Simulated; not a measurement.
Computed results, one entry a study.

```
! title: 4-layer 1T-MgBr2 (AA) in a perpendicular field
! method: plane-wave DFT, PBE-D3(BJ), built-in PAW (set soft_1); PAW set soft_1 (and 1 further level or step)
! program: unnamed code
! settings of one run: cutoff 420 eV, 12×12×1 k-mesh, smearing width 0.02585 eV, 4 layers, stack 4-layer 1T-MgBr2 (AA), PAW set soft 1
! cost: 6 runs, 7.7 min in all on 4 threads of Arm Neoverse V1, shared host (the runs of this entry)
! notes: The program’s warnings: xc potential rough in thin density. Semilocal functionals give gaps that are too small, and excitons are not included. Spin-orbit coupling is left out.
! gap without field: 4.55 eV
! ionisation energy, upper face: 7.29 eV
! electron affinity, upper face: 2.74 eV
! equivalent conductor thickness, atoms held: 17.4 Å
CELL_PARAMETERS angstrom
3.82072 0.00000 0.00000
-1.91036 3.30884 0.00000
0.00000 0.00000 39.89341
ATOMIC_POSITIONS crystal
Br 0.66667 0.33333 0.22560
Mg 0.00000 0.00000 0.26363
Br 0.33333 0.66667 0.30155
Br 0.66667 0.33333 0.38340
Mg 0.00000 0.00000 0.42129
Br 0.33333 0.66667 0.45917
Br 0.66667 0.33333 0.54083
Mg 0.00000 0.00000 0.57871
Br 0.33333 0.66667 0.61660
Br 0.66667 0.33333 0.69845
Mg 0.00000 0.00000 0.73637
Br 0.33333 0.66667 0.77440
```

[Logs are printed without paths, hosts, clocks, repeated set-up lines and the standing remarks that a program may print on its own settings, such as how far it seeks lower states.]

[Hosts, paths, dates, database ids (printed as entryN), source tags and the programs' standing remarks are cut or masked in the printed files.]

[Maps of the electrostatic potential energy from the program leave out the sawtooth potential of an applied field or a dipole correction, so their vacuum need not be flat; planar profiles and work functions include it.]
